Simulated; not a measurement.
# Offsets and T(E) for GaN/AlN, part 6 of 6

Wanted: offsets, T(E) and decay with thickness for GaN/AlN. The lead is GaN zinc blende(001) and the layer set into it AlN zinc blende(001), on a common net of side 3.217 Å (+0.0 % and +3.4 % against typed lattice constants near PBE's). Layer spacings come from each crystal relaxed along the normal on that net, and the joins take bond lengths estimated from both crystals. The first steps treat the bulk crystals alone. A measured valence offset exists (0.60 eV, GaN higher) and is compared at the end.

PBE DFT, plane waves, PAW files (the session's first sound run).

So far. Step 15 (Aligning the bands): The valence offset is -0.72 eV. Inside the windows the averaged potential varies by 0.0022 eV at most, within the program's limit of 0.03 eV. By hand: the valence edge lies +4.103 eV from the mean potential in the first crystal and +3.443 eV in the second, and the means differ by -0.064 eV across the join, so the offset is (+3.443) − (+4.103) + (-0.064) = -0.723 eV. Step 17 (Relaxation): The largest force component on a free atom ends at 0.0031 eV/Å.

**18. T(E) with relaxed joins, stack GaN 16 / AlN 16, barrier thickness 16.99 Å (continued)**

Level of this step: PBE DFT, plane waves, PAW files; ballistic transmission by layer matching, the first crystal as both leads.

One spin. Table of transmission, mean over the listed wavevectors by energy, zero at the highest filled level on the SCF mesh:

```
energy (eV)  transmission, mean over the listed wavevectors
      -1.50                                            2.69
      -1.44                                            2.81
      -1.32                                            2.53
      -1.14                                            2.19
      -1.02                                            2.68
      -0.96                                            2.25
      -0.84                                            2.06
      -0.78                                            2.99
      -0.66                                           0.641
      -0.48                                           0.169
      -0.30                                          0.0554
      -0.12                                          0.0204
       0.00                                         0.00786
       0.06                                         0.00199
       0.24                                               0
       0.36                                               0
       0.54                                               0
       0.72                                               0
       0.90                                               0
       1.08                                               0
       1.26                                               0
       1.44                                               0
       1.62                                          8.8e-6
       1.74                                          4.0e-4
       1.92                                         0.00105
       2.10                                         0.00196
       2.28                                         0.00346
       2.46                                         0.00638
       2.64                                          0.0154
       2.82                                          0.0177
       2.94                                          0.0346
       3.12                                          0.0233
       3.30                                           0.402
       3.48                                            1.46
```

At the listed wavevectors the lead's channels close after +0.06 eV and open again at +1.62 eV (grid energies). At +1.82 eV, 0.2 eV over the upper of these grid energies, the mean transmission is 6.7e-4, and at -0.14 eV it is 0.023. In the worse lead the potential repeats within 0.4 meV, which the program lets pass.

**19. Band offsets on the relaxed joins**

This step: Band offsets by the line-up of averaged potentials, PBE DFT, plane waves, PAW files.

The spacings at the joins set the interface dipole, so the alignment is repeated on the relaxed stack.

align.yaml reads:

```yaml
offset:
  left: { bulk: { run: GaN.run }, window: [6.228, 10.775], period: 2.2735 }
  right: { bulk: { run: AlN.run }, window: [23.986, 28.221], period: 2.1171 }
  interface: { run: relaxed.run, axis: 3 }
```

On the command line:

```
> dft align-bands align.yaml -- --threads 8 --pin off
```

Numbers of over 12 decimals in the logs are rounded to 6 here.

The log of the run:

```text
valence offset -0.508 eV, conduction offset +0.918 eV (right less left)
[...]
line-up +0.1520 eV
```

The job ended after 0.07 s (8 threads of Arm Neoverse V2, shared host).

Numbers from this step:

```
valence-band offset                            : -0.5077 eV
conduction-band offset                         : 0.9184 eV
line-up of the mean potentials                 : 0.1520 eV
climb of the potential across the left window  : -2.39e-4 eV
climb of the potential across the right window : -0.002917 eV
```

The valence offset is -0.51 eV. Inside the windows the averaged potential varies by 0.0031 eV at most, within the program's limit of 0.03 eV. By hand: the valence edge lies +4.103 eV from the mean potential in the first crystal and +3.443 eV in the second, and the means differ by +0.152 eV across the join, so the offset is (+3.443) − (+4.103) + (+0.152) = -0.508 eV.

**20. A repeat with changed settings**

This step: PBE DFT, plane waves, PAW files; ballistic transmission by layer matching, the first crystal as both leads; changed: output.transmission.kpoints = null, output.transmission.kmesh = [8, 8, 1].

System of this step: GaN (16) / AlN (2). The cell holds 18 atoms: 8 Ga, 9 N and 1 Al. Its edges and angles: a = 3.217 Å, b = 3.217 Å, c = 20.433 Å, α = 85.5°, β = 85.5°, γ = 90.0°. Regions: 0: GaN, 16 atoms (8 Ga and 8 N); 1: AlN, 2 atoms (1 Al and 1 N). The structure's axis is c.

This run repeats an earlier one, its twin (the barrier run, GaN 16 / AlN 2), with two settings changed (output.transmission.kpoints, output.transmission.kmesh; files written aside). The setting was drawn as a possible misstep, on purpose. Where the input is shown as a difference, that is against the step before, not the twin.

input.yaml reads:

```yaml
crystal:
  lattice:
    - [3.2173358544, 0.0, 0.0]
    - [0.0, 3.2173358544, 0.0]
    - [1.6086679272, 1.6086679272, 20.3056333554]
  atoms:
    - { symbol: Ga, position: [0.0, 0.0, 0.0] }
    - { symbol: "N", position: [0.4720095909, -0.0279904091, 0.0559808182] }
    - { symbol: Ga, position: [0.4440191818, 0.4440191818, 0.1119616364] }
    - { symbol: "N", position: [-0.0839712273, 0.4160287727, 0.1679424546] }
    - { symbol: Ga, position: [-0.1119616364, -0.1119616364, 0.2239232729] }
    - { symbol: "N", position: [0.3600479545, -0.1399520455, 0.2799040911] }
    - { symbol: Ga, position: [0.3320575454, 0.3320575454, 0.3358849093] }
    - { symbol: "N", position: [-0.1959328638, 0.3040671362, 0.3918657275] }
    - { symbol: Ga, position: [-0.2239232729, -0.2239232729, 0.4478465457] }
    - { symbol: "N", position: [0.248086318, -0.251913682, 0.5038273639] }
    - { symbol: Ga, position: [0.2200959089, 0.2200959089, 0.5598081821] }
    - { symbol: "N", position: [-0.3078945002, 0.1921054998, 0.6157890004] }
    - { symbol: Ga, position: [-0.3358849093, -0.3358849093, 0.6717698186] }
    - { symbol: "N", position: [0.1361246816, -0.3638753184, 0.7277506368] }
    - { symbol: Ga, position: [0.1081342725, 0.1081342725, 0.783731455] }
    - { symbol: "N", position: [-0.4198561366, 0.0801438634, 0.8397122732] }
    - { symbol: Al, position: [-0.446676868, -0.446676868, 0.8933537361] }
    - { symbol: "N", position: [0.0272574931, -0.4727425069, 0.9454850139] }
kpoints:
  mp_grid: { grid: [8, 8, 1] }
scf:
  occupations: { method: fixed }
  max_iter: 120
hamiltonian:
  xc: pbe
output:
  eigenvalues: true
  transmission: { leads: [[7, 9]], e_range: [-1.5, 3.5], de: 0.06, kmesh: [8, 8, 1] }
  write_potential: true
  write_density: true
  volumetric_format: npy
```

On the command line:

```
> dft run input.yaml --threads 8 --pin off --max-ram 20480MiB --backend cpu --events-out ev --progress --plain --runs-dir out
```

The log of the run:

```text
Error: YAML parse error: error: line 34 column 68: invalid length 3, expected a tuple of size 2
  --> <input>:34:66
   |
32 | …put:
33 | …igenvalues: true
34 | …ransmission: { leads: [[7, 9]], e_range: [-1.5, 3.5], de: 0.06, kmesh: [8, 8, 1] }
   |                                                                  ^ invalid length 3, expected a tuple of size 2
35 | …rite_potential: true
36 | …rite_density: true
   |
```

It took 0.02 s on 8 threads; peak memory 0.022 GiB.

The input was rejected at the start.

The program's message: “Error: YAML parse error: error: line 34 column 68: invalid length 3, expected a tuple of size 2”

The change that led to it: output.transmission.kpoints = null and output.transmission.kmesh = [8, 8, 1].

**21. Summary of results**

| Quantity | Value |
| --- | --- |
| valence-band offset (barrier less lead) | -0.723 eV |
| conduction-band offset (barrier less lead) | 0.703 eV |
| valence-band offset, relaxed joins | -0.508 eV |
| conduction-band offset, relaxed joins | 0.918 eV |

On joins as laid the valence offset is -0.72 eV and the conduction offset +0.70 eV. The second crystal's gap straddles the lead's (type I), so it is a barrier for electrons and for holes. Relaxing the joins moves the cell's gap from 1.91 to 1.92 eV. The offsets join the lowest edges, whatever their valley, so carriers of one wavevector can meet a higher barrier. On relaxed joins the offsets are -0.51 and +0.92 eV, of the same type. Experiment puts the valence edge of GaN 0.60 ± 0.24 eV above that of AlN (photoemission on the polar wurtzite face, quoted from earlier work; Band offsets of non-polar A-plane GaN/AlN and AlN/GaN heterostructures measured by X-ray photoemission spectroscopy, 2014). This run gives +0.51 eV, within 0.1 eV of it. Strain and layer thickness needn't match the sample's. A semilocal functional narrows gaps, and that error enters the offsets. The transmission is the mean over the listed wavevectors alone, without spin-orbit coupling.

[Logs are printed without paths, hosts, clocks, repeated set-up lines and the standing remarks that a program may print on its own settings, such as how far it seeks lower states.]

[Hosts, paths, dates, database ids (printed as entryN), source tags and the programs' standing remarks are cut or masked in the printed files.]
